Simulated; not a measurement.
# B on Au(111): change of the work function

How does B on the fcc site change the work function of Au(111) as the layer fills?

Program: an electronic-structure code. Level of theory: plane-wave DFT, PBE, built-in PAW, in the first sound run; inputs show where later runs differ. Results are calculated unless marked as measured.

### Step 1. Set-up

The cell holds 4 atoms: 4 Au. Cell: a = 2.885 Å, b = 2.885 Å, c = 25.067 Å, α = 90.0°, β = 90.0°, γ = 60.0°. Vacuum lies along c.

### Step 2. The clean slab

The bare slab comes first, as the zero from which every change is counted. The two lowest layers are held at bulk places and the upper ones relax. The dipole correction removes the false field that a one-sided slab makes across the periodic vacuum, so each face gets a flat vacuum level of its own.

Contents of input.yaml:

```yaml
crystal:
  lattice:
    - [2.8849956672, 0.0, 0.0]
    - [1.4424978336, 2.4984795376, 0.0]
    - [0.0, 0.0, 25.0667672949]
  atoms:
    - { symbol: Au, position: [0.0, 0.0, 0.3590411118] }
    - { symbol: Au, position: [0.3333333333, 0.3333333333, 0.4530137039] }
    - { symbol: Au, position: [0.6666666667, 0.6666666667, 0.5469862961] }
    - { symbol: Au, position: [0.0, 0.0, 0.6409588882] }
kpoints:
  mp_grid: { grid: [12, 12, 1] }
hamiltonian:
  xc: pbe
scf:
  occupations: { method: fermi_dirac, width: 0.1 }
  convergence: { dr2_threshold: 1.0e-08 }
efield:
  axis: 3
  dipole_correction: true
  ramp_position: 0.97
  ramp_width: 0.06
relax:
  f_tol: 0.02
  max_steps: 60
  constraints: [{ sites: [0, 1] }]
output:
  write_potential: true
  write_density: true
  volumetric_format: npy
```

Run with:

```
dft run input.yaml --threads 4 --pin off --max-ram 12288MiB --backend cpu --events-out ev --progress --plain --runs-dir out
```

Numbers of over 12 decimals in the logs are rounded to 6 here.

What it wrote:

```text
Engine: dft, aarch64-unknown-linux-gnu
Pseudopotentials: kind: paw
Pseudopotential: Au, paw, valence charge 19, recommended cutoff 420 eV (normal), Au.paw
Functional definition: PBE
  parameter kappa = 0.804
  parameter beta = 0.066725
  exchange = pbe_x(kappa = kappa, mu = beta*pi^2/3)
  correlation = pbe_c(beta = beta)
Crystal: 4 atoms, lattice volume = 180.684 Å³
Basis set: ecut = 420 eV, 3551 PW (Γ), exchange–correlation on 40×40×360 points (8 copies of the dense FFT grid, shifted against one another)
Bands: 46, of which v1, the nominal top of the filled ones, is band 38 counted from 1 (37 counted from 0)
Symmetry: 6 space group operations
k-points: 19 of 144 (time reversal used)
Non-local potential: Au, projectors of the file, l = 0: 3, l = 1: 2, l = 2: 2, l = 3: 1
PAW form: soft (Blöchl's): semilocal exchange-correlation on the pseudo side does not see the compensation charge
PAW one-centre angular grid: Au, 590 points (default); XC on 64 Gauss nodes
Initial density: superposition of atomic densities (neutral atoms: chi_scale 0, normalization atom), corrected by the library's trained network
Initial wavefunctions: pseudopotential atomic-orbital guess
Functional: x = pbe(κ = 0.804, μ = 0.219515), c = pbe(β = 0.066725)
SCF iter   1: F=—  HF=-52596.643584 eV  |F-HF|=—  |Δ(HF+E_count)|=         —  Δρ=2.65e-3  dr2=1.90e-1  ethr=1.77e-3  p=0.000 e·Å  D=2.37e-14 V/Å  ΔV_dip=-0.00 eV  dr2_dipole=3.35e-8  V_vac-E_F(+/−)=4.66/4.66 eV  ⟨swp⟩=8.5  Hψ=3805  notcnv=0  defer=13
efield: sawtooth ramp at fractional position 0.9700 (set: `efield.ramp_position`, or a place that a band, a saddle search or an elastic batch's reference lends), width 0.0600; the density the first Hamiltonian is built on has a dipole p = 0.000 e·Å; the dipole correction subtracts the counter field D = 2.37e-14 V/Å, which shifts the + side's vacuum level by -0.00 eV against the − side's; the planar-averaged density in the ramp window peaks in size at 8.1e-6 e/Å³
preconditioner: auto → LDOS  [metal: Δε(μ)=0.172 eV  Ē_g=9.110 eV  σ=0.100 eV  W_gap=0.38  n_scr=18 (ndim 8)  ℏωp=18.3 eV  f_vac=0.579  D(μ)=1.84/eV (n_scr^D=10)  β→1.0]
SCF iter   2: F=—  HF=-52596.644385 eV  |F-HF|=—  |Δ(HF+E_count)|=   8.01e-4  Δρ=2.54e-3  dr2=2.99e-2  ethr=2.50e-4  p=-0.000 e·Å  D=-4.26e-5 V/Å  ΔV_dip=0.00 eV  dr2_dipole=1.06e-8  V_vac-E_F(+/−)=5.15/5.15 eV  ⟨swp⟩=2.2  Hψ=1469  notcnv=0  defer=30
SCF iter   3: F=—  HF=-52596.638968 eV  |F-HF|=—  |Δ(HF+E_count)|=   5.42e-3  Δρ=5.04e-4  dr2=1.80e-3  ethr=3.94e-5  p=-0.000 e·Å  D=-1.46e-5 V/Å  ΔV_dip=0.00 eV  dr2_dipole=1.40e-8  V_vac-E_F(+/−)=5.06/5.05 eV  ⟨swp⟩=2.0  Hψ=1309  notcnv=0  defer=30
SCF iter   4: F=—  HF=-52596.638909 eV  |F-HF|=—  |Δ(HF+E_count)|=   5.84e-5  Δρ=2.39e-4  dr2=4.64e-4  ethr=2.37e-6  p=-0.000 e·Å  D=-5.95e-6 V/Å  ΔV_dip=0.00 eV  dr2_dipole=7.80e-11  V_vac-E_F(+/−)=5.08/5.08 eV  ⟨swp⟩=2.3  Hψ=1444  notcnv=0  defer=30
SCF iter   5: F=—  HF=-52596.638839 eV  |F-HF|=—  |Δ(HF+E_count)|=   7.03e-5  Δρ=6.27e-5  dr2=1.28e-5  ethr=6.10e-7  p=-0.000 e·Å  D=-2.82e-6 V/Å  ΔV_dip=0.00 eV  dr2_dipole=2.92e-11  V_vac-E_F(+/−)=5.09/5.09 eV  ⟨swp⟩=2.1  Hψ=1264  notcnv=0  defer=30
SCF iter   6: F=—  HF=-52596.638844 eV  |F-HF|=—  |Δ(HF+E_count)|=   5.10e-6  Δρ=1.93e-5  dr2=5.64e-7  ethr=1.69e-8  p=-0.000 e·Å  D=-1.44e-6 V/Å  ΔV_dip=0.00 eV  dr2_dipole=5.84e-11  V_vac-E_F(+/−)=5.09/5.09 eV  ⟨swp⟩=3.1  Hψ=1625  notcnv=0  defer=30
SCF iter   7: F=—  HF=-52596.638889 eV  |F-HF|=—  |Δ(HF+E_count)|=   4.47e-5  Δρ=6.30e-6  dr2=5.34e-8  ethr=7.43e-10  p=-0.000 e·Å  D=-6.30e-7 V/Å  ΔV_dip=0.00 eV  dr2_dipole=1.48e-11  V_vac-E_F(+/−)=5.09/5.09 eV  ⟨swp⟩=2.1  Hψ=1289  notcnv=0  defer=30
SCF iter   8: F=-52596.638889 eV  HF=-52596.638889 eV  |F-HF|=8.84e-9  |Δ(HF+E_count)|=   2.57e-7  Δρ=1.33e-6  dr2=2.77e-9  ethr=1.32e-11  p=-0.000 e·Å  D=-8.92e-8 V/Å  ΔV_dip=0.00 eV  dr2_dipole=6.00e-13  V_vac-E_F(+/−)=5.09/5.09 eV  ⟨swp⟩=10.5  Hψ=6252  notcnv=0
SCF 1 converged in 8 iterations: F = -52596.638889 eV  dr2 = 2.77e-9
  greatest PAW one-centre occupation: 1.000 electrons in one spin orbital (limit 2), on the Au atom at site 0 (counted from 0), in its partial waves of l = 0
relax step   1: F+E_penalty+E_count = -52596.63888925 eV  Δ(F+E_penalty+E_count) = +0.000e0 eV  max|allowed force component| = 4.529e-1 eV/Å  Δτ_max = 0.0000 Å  (8 SCF iters, accepted)
Initial density: handed on by an earlier stage of this run
Initial wavefunctions: those handed on with the density
iter 1 solved again at ethr=6.60e-5 eV; its pass at ethr=3.10e-3 eV (dr2=5.02e-2 eV) is discarded
SCF iter   1: F=—  HF=-52596.690389 eV  |F-HF|=—  |Δ(HF+E_count)|=         —  Δρ=5.26e-3  dr2=5.37e-2  ethr=6.60e-5  p=0.000 e·Å  D=2.11e-6 V/Å  ΔV_dip=-0.00 eV  dr2_dipole=6.16e-4  V_vac-E_F(+/−)=5.11/5.11 eV  ⟨swp⟩=2.0  Hψ=3735  notcnv=0  defer=19
efield: sawtooth ramp at fractional position 0.9700 (set: `efield.ramp_position`, or a place that a band, a saddle search or an elastic batch's reference lends), width 0.0600; the density the first Hamiltonian is built on has a dipole p = 0.000 e·Å; the dipole correction subtracts the counter field D = 2.11e-6 V/Å, which shifts the + side's vacuum level by -0.00 eV against the − side's; the planar-averaged density in the ramp window peaks in size at 1.2e-5 e/Å³
preconditioner: auto → LDOS  [metal: Δε(μ)=0.042 eV  Ē_g=9.104 eV  σ=0.100 eV  W_gap=0.10  n_scr=18 (ndim 8)  ℏωp=18.3 eV  f_vac=0.572  D(μ)=2.06/eV (n_scr^D=10)  β→1.0]
SCF iter   2: F=—  HF=-52596.694778 eV  |F-HF|=—  |Δ(HF+E_count)|=   4.39e-3  Δρ=3.93e-3  dr2=9.20e-2  ethr=6.60e-5  p=0.004 e·Å  D=3.99e-3 V/Å  ΔV_dip=-0.10 eV  dr2_dipole=1.25e-2  V_vac-E_F(+/−)=4.99/5.09 eV  ⟨swp⟩=2.4  Hψ=1486  notcnv=0  defer=19
SCF iter   3: F=—  HF=-52596.676926 eV  |F-HF|=—  |Δ(HF+E_count)|=   1.79e-2  Δρ=6.43e-4  dr2=3.08e-3  ethr=6.60e-5  p=-0.002 e·Å  D=-1.74e-3 V/Å  ΔV_dip=0.04 eV  dr2_dipole=9.43e-4  V_vac-E_F(+/−)=5.14/5.10 eV  ⟨swp⟩=2.1  Hψ=1442  notcnv=0  defer=19
SCF iter   4: F=—  HF=-52596.676902 eV  |F-HF|=—  |Δ(HF+E_count)|=   2.43e-5  Δρ=3.74e-4  dr2=7.20e-4  ethr=4.05e-6  p=-0.002 e·Å  D=-2.42e-3 V/Å  ΔV_dip=0.06 eV  dr2_dipole=5.96e-5  V_vac-E_F(+/−)=5.15/5.09 eV  ⟨swp⟩=2.1  Hψ=1311  notcnv=0  defer=22
SCF iter   5: F=—  HF=-52596.676753 eV  |F-HF|=—  |Δ(HF+E_count)|=   1.49e-4  Δρ=7.00e-5  dr2=3.56e-5  ethr=9.47e-7  p=-0.003 e·Å  D=-3.00e-3 V/Å  ΔV_dip=0.08 eV  dr2_dipole=5.36e-6  V_vac-E_F(+/−)=5.17/5.09 eV  ⟨swp⟩=2.1  Hψ=1300  notcnv=0  defer=22
[...]
efield: sawtooth ramp at fractional position 0.9700 (set: `efield.ramp_position`, or a place that a band, a saddle search or an elastic batch's reference lends), width 0.0600; the density the first Hamiltonian is built on has a dipole p = -0.003 e·Å; the dipole correction subtracts the counter field D = -2.99e-3 V/Å, which shifts the + side's vacuum level by +0.08 eV against the − side's; the planar-averaged density in the ramp window peaks in size at 1.1e-5 e/Å³
preconditioner: auto → LDOS  [metal: Δε(μ)=0.030 eV  Ē_g=9.090 eV  σ=0.100 eV  W_gap=0.07  n_scr=18 (ndim 8)  ℏωp=18.3 eV  f_vac=0.571  D(μ)=2.08/eV (n_scr^D=10)  β→1.0]
SCF iter   2: F=—  HF=-52596.680183 eV  |F-HF|=—  |Δ(HF+E_count)|=   3.19e-5  Δρ=1.03e-3  dr2=4.91e-3  ethr=7.51e-6  p=-0.001 e·Å  D=-1.07e-3 V/Å  ΔV_dip=0.03 eV  dr2_dipole=1.07e-3  V_vac-E_F(+/−)=5.12/5.09 eV  ⟨swp⟩=2.3  Hψ=1669  notcnv=0  defer=32
SCF iter   3: F=—  HF=-52596.679185 eV  |F-HF|=—  |Δ(HF+E_count)|=   9.98e-4  Δρ=1.75e-4  dr2=8.20e-5  ethr=6.46e-6  p=-0.003 e·Å  D=-2.60e-3 V/Å  ΔV_dip=0.07 eV  dr2_dipole=9.63e-6  V_vac-E_F(+/−)=5.16/5.09 eV  ⟨swp⟩=2.0  Hψ=1319  notcnv=0  defer=32
SCF iter   4: F=—  HF=-52596.679167 eV  |F-HF|=—  |Δ(HF+E_count)|=   1.78e-5  Δρ=6.40e-5  dr2=1.93e-5  ethr=1.08e-7  p=-0.003 e·Å  D=-2.59e-3 V/Å  ΔV_dip=0.06 eV  dr2_dipole=7.14e-6  V_vac-E_F(+/−)=5.15/5.09 eV  ⟨swp⟩=3.1  Hψ=1610  notcnv=0  defer=32
SCF iter   5: F=—  HF=-52596.679194 eV  |F-HF|=—  |Δ(HF+E_count)|=   2.68e-5  Δρ=3.22e-5  dr2=5.78e-6  ethr=2.54e-8  p=-0.003 e·Å  D=-2.71e-3 V/Å  ΔV_dip=0.07 eV  dr2_dipole=1.92e-6  V_vac-E_F(+/−)=5.16/5.09 eV  ⟨swp⟩=2.3  Hψ=1097  notcnv=0  defer=32
SCF iter   6: F=—  HF=-52596.679242 eV  |F-HF|=—  |Δ(HF+E_count)|=   4.82e-5  Δρ=7.79e-6  dr2=3.31e-7  ethr=7.61e-9  p=-0.003 e·Å  D=-2.76e-3 V/Å  ΔV_dip=0.07 eV  dr2_dipole=1.31e-7  V_vac-E_F(+/−)=5.16/5.09 eV  ⟨swp⟩=2.6  Hψ=1366  notcnv=0  defer=32
SCF iter   7: F=-52596.679242 eV  HF=-52596.679242 eV  |F-HF|=2.74e-8  |Δ(HF+E_count)|=   1.23e-9  Δρ=2.02e-6  dr2=8.87e-9  ethr=1.32e-11  p=-0.003 e·Å  D=-2.78e-3 V/Å  ΔV_dip=0.07 eV  dr2_dipole=7.36e-10  V_vac-E_F(+/−)=5.16/5.09 eV  ⟨swp⟩=8.9  Hψ=6680  notcnv=0
SCF 3 converged in 7 iterations: F = -52596.679242 eV  dr2 = 8.87e-9
relax step   3: F+E_penalty+E_count = -52596.67924179 eV  Δ(F+E_penalty+E_count) = -2.442e-3 eV  max|allowed force component| = 3.338e-2 eV/Å  Δτ_max = 0.0445 Å  (7 SCF iters, accepted)
SCF iter   1: F=—  HF=-52596.679325 eV  |F-HF|=—  |Δ(HF+E_count)|=         —  Δρ=2.15e-4  dr2=1.30e-4  ethr=1.62e-6  p=-0.003 e·Å  D=-2.78e-3 V/Å  ΔV_dip=0.07 eV  dr2_dipole=2.24e-5  V_vac-E_F(+/−)=5.16/5.09 eV  ⟨swp⟩=3.0  Hψ=1833  notcnv=0  defer=33
efield: sawtooth ramp at fractional position 0.9700 (set: `efield.ramp_position`, or a place that a band, a saddle search or an elastic batch's reference lends), width 0.0600; the density the first Hamiltonian is built on has a dipole p = -0.003 e·Å; the dipole correction subtracts the counter field D = -2.78e-3 V/Å, which shifts the + side's vacuum level by +0.07 eV against the − side's; the planar-averaged density in the ramp window peaks in size at 1.2e-5 e/Å³
preconditioner: auto → LDOS  [metal: Δε(μ)=0.025 eV  Ē_g=9.092 eV  σ=0.100 eV  W_gap=0.06  n_scr=18 (ndim 8)  ℏωp=18.3 eV  f_vac=0.571  D(μ)=2.08/eV (n_scr^D=10)  β→1.0]
SCF iter   2: F=—  HF=-52596.679299 eV  |F-HF|=—  |Δ(HF+E_count)|=   2.61e-5  Δρ=1.39e-4  dr2=8.08e-5  ethr=1.71e-7  p=-0.003 e·Å  D=-3.01e-3 V/Å  ΔV_dip=0.08 eV  dr2_dipole=1.09e-5  V_vac-E_F(+/−)=5.17/5.09 eV  ⟨swp⟩=2.6  Hψ=1757  notcnv=0  defer=33
SCF iter   3: F=—  HF=-52596.679293 eV  |F-HF|=—  |Δ(HF+E_count)|=   5.89e-6  Δρ=2.59e-5  dr2=1.41e-6  ethr=1.06e-7  p=-0.003 e·Å  D=-2.83e-3 V/Å  ΔV_dip=0.07 eV  dr2_dipole=1.27e-7  V_vac-E_F(+/−)=5.16/5.09 eV  ⟨swp⟩=2.0  Hψ=1266  notcnv=0  defer=33
SCF iter   4: F=—  HF=-52596.679345 eV  |F-HF|=—  |Δ(HF+E_count)|=   5.24e-5  Δρ=7.47e-6  dr2=1.30e-7  ethr=1.86e-9  p=-0.003 e·Å  D=-2.85e-3 V/Å  ΔV_dip=0.07 eV  dr2_dipole=3.26e-9  V_vac-E_F(+/−)=5.16/5.09 eV  ⟨swp⟩=2.8  Hψ=1607  notcnv=0  defer=33
SCF iter   5: F=-52596.679345 eV  HF=-52596.679345 eV  |F-HF|=1.63e-8  |Δ(HF+E_count)|=   1.80e-9  Δρ=1.58e-6  dr2=5.83e-9  ethr=1.32e-11  p=-0.003 e·Å  D=-2.84e-3 V/Å  ΔV_dip=0.07 eV  dr2_dipole=1.44e-10  V_vac-E_F(+/−)=5.16/5.09 eV  ⟨swp⟩=8.5  Hψ=6508  notcnv=0
SCF 4 converged in 5 iterations: F = -52596.679345 eV  dr2 = 5.83e-9
relax step   4: F+E_penalty+E_count = -52596.67934504 eV  Δ(F+E_penalty+E_count) = -1.032e-4 eV  max|allowed force component| = 3.321e-4 eV/Å  Δτ_max = 0.0072 Å  (5 SCF iters, accepted)
NSCF: frozen V_eff on 19 k-points
the band table was solved once a step of the walk had ended and its energy, with any forces and stress, was formed, with the checks that follow a solve (4848 applications of the Hamiltonian). They found nothing against the state; the energy, forces and stress were not computed again (output.eigenvalues in the input reference)
WARN: The input density's exchange-correlation potential varies sharply where the density is thin. Do not read a vacuum level from v_tot or v_xc, or from such a field of the output density. On a cell that repeats whose density bears no net charge and no dipole along the vacuum's axis use v_es (v_loc + v_h of the components); under efield.dipole_correction with no amplitude use v_es + v_field, which holds any external [...]
SCF converged after 5 iterations
Free energy (F): -52596.679345 eV
Harris-Foulkes:  -52596.679345 eV  (|F-HF|=1.63e-8)
Internal energy: -52596.616976 eV  (E = F + TS)
E sigma→0 (E₀):  -52596.648161 eV
Entropy (-TS):   -0.062369 eV (-15.592 meV/atom)
Fermi energy:    4.576791 eV
Dipole field:    D = -0.002861 V/Å  (p = -0.002856 e·Å, saw-weighted, corrected)
Work function:   Φ+ = 5.1611 eV   Φ− = 5.0894 eV
Levels:          The Fermi level and band energies are counted from a zero that moves with the ramp; work functions are not
--- Per-component energies (eV) ---
  E_band       = -2028.269013
  E_kinetic    = 2417.174752
  E_local      = -123812.545826  (includes V_loc(G=0)·N_el)
  E_nonlocal   = 297.482365
  E_hartree    = 60807.441548
  E_xc         = -909.996381
  E_vxc        = -1098.008811  (∫ρ·V_xc dr)
  E_paw        = -38827.364877  (= ΣΔE_a)
  E_vpaw       = -1447.265217  (= ΣTr[D̂ρ^β])
  E_aug_tail   = 0.005791  (compensation charges beyond the density's cutoff)
  E_efield     = 0.000004  (sawtooth field / dipole correction)
  E_vefield    = 0.016680  (∫n·V_field dr)
  E_ewald      = 47431.185648
  E_smearing   = -0.062369  (= −TS)
  E_closure    = 0.000000  (closes the sum)
  Σ components = -52596.679345   (vs F -52596.679345, Δ=0.00e0)
--- Forces (eV/Å), atoms counted from 1 ---
  atom   1  Au    -0.00000000     0.00000000    -0.46100368
  atom   2  Au     0.00000000    -0.00000000     0.46099689
  atom   3  Au     0.00000000    -0.00000000    -0.00028474
  atom   4  Au     0.00000000    -0.00000000     0.00033215
  max |Σ_I F_I| component: 4.06e-5 eV/Å
--- Band table (eV; the first three rows and the last of 19) ---
  k-point 0: bands = [... 34 lower, 1.7691, 2.2535, 2.2535, 2.5120, 2.5120, 3.2454, 4.5875, 8.8871, ... 4 higher]
  k-point 1: bands = [... 34 lower, 1.7913, 1.9875, 2.2470, 2.3346, 2.5176, 3.6533, 5.1813, 8.9999, ... 4 higher]
  k-point 2: bands = [... 34 lower, 1.7371, 1.7451, 2.2250, 2.5297, 2.6213, 4.3338, 6.3960, 9.3547, ... 4 higher]
  k-point 18: bands = [... 34 lower, 2.3516, 2.3787, 7.4935, 7.5162, 7.5524, 8.1112, 9.4211, 9.4522, ... 4 higher]
--- Relaxed structure (4 steps of the walk, 4 accepted, 0 SCFs on fresh bases) ---
  F+E_penalty+E_count = -52596.67934504 eV   max|allowed force component| = 3.321e-4 eV/Å
  atoms:
    - { symbol: Au, position: [0.0, 0.0, 0.359041] }
    - { symbol: Au, position: [0.333333, 0.333333, 0.453014] }
    - { symbol: Au, position: [0.666667, 0.666667, 0.550234] }
    - { symbol: Au, position: [1.4451660324752276e-17, 0, 0.649948] }
```

Wall time 14 s (4 threads of Arm Neoverse V1, shared host); peak memory 0.56 GiB.

Step by step:

```
step  energy less that of the first step (eV)  largest force component (eV/Å)
   1                                   0.0000                          0.4529
   2                                  -0.0379                          0.1601
   3                                  -0.0404                          0.0334
   4                                  -0.0405                          0.0003
```

Forces are held to the 6 operations that the run works with; a distortion that breaks them can't arise in this run.

The atoms that moved most (Å):

```
atom     dx     dy     dz  length
 Au4  0.000  0.000  0.225   0.225
 Au3  0.000  0.000  0.081   0.081
```

Final coordinates:

```xyz
4
Lattice="2.8850 0.0000 0.0000 1.4425 2.4985 0.0000 0.0000 0.0000 25.0668" Properties=species:S:1:pos:R:3
Au    0.0000    0.0000    9.0000
Au    1.4425    0.8328   11.3556
Au    2.8850    1.6657   13.7926
Au    0.0000    0.0000   16.2921
```

This step gave:

| Quantity | Value |
| --- | --- |
| energy at zero smearing | -52596.6482 eV |
| work function, upper face | 5.161 eV |
| work function, lower face | 5.089 eV |
| dipole along the normal | -0.002856 e·Å |
| step between the vacuum levels | 0.07171 eV |

Running mean over 2.356 Å of the planar mean; the ramp of the sawtooth is left out. Electron's electrostatic potential energy less the Fermi level against z:

```
z (Å)  electron's electrostatic potential energy less the Fermi level (eV)
  3.5                                                                 5.09
  4.0                                                                 5.09
  4.5                                                                 5.09
  5.0                                                                 5.09
  5.5                                                                 5.07
  6.0                                                                 5.03
  6.5                                                                 4.84
  7.0                                                                 4.02
  7.5                                                                 1.06
  8.0                                                                -3.47
  8.5                                                                -7.10
  9.0                                                                -8.30
  9.5                                                                -8.57
 10.0                                                                -8.66
 10.5                                                                -8.70
 11.0                                                                -8.73
 11.5                                                                -8.66
 12.0                                                                -8.28
 12.5                                                                -8.00
 13.0                                                                -8.13
 13.5                                                                -8.52
 14.0                                                                -8.47
 14.5                                                                -7.78
 15.0                                                                -7.31
 15.5                                                                -7.54
 16.0                                                                -8.13
 16.5                                                                -7.87
 17.0                                                                -5.77
 17.5                                                                -1.46
 18.0                                                                 2.69
 18.5                                                                 4.60
 19.0                                                                 5.02
 19.5                                                                 5.13
 20.0                                                                 5.15
 20.5                                                                 5.16
 21.0                                                                 5.16
 21.5                                                                 5.16
 22.0                                                                 5.16
```

The relaxation took 4 steps and lowered the energy by 0.040 eV; the largest force on the free atoms ends at 3.3e-4 eV/Å.

The work function of the upper face is 5.16 eV.

[end of part 1 of 5]

[Logs are printed without paths, hosts, clocks, repeated set-up lines and the standing remarks that a program may print on its own settings, such as how far it seeks lower states.]

[Hosts, paths, dates, database ids (printed as entryN), source tags and the programs' standing remarks are cut or masked in the printed files.]

[Maps of the electrostatic potential energy from the program leave out the sawtooth potential of an applied field or a dipole correction, so their vacuum need not be flat; planar profiles and work functions include it.]
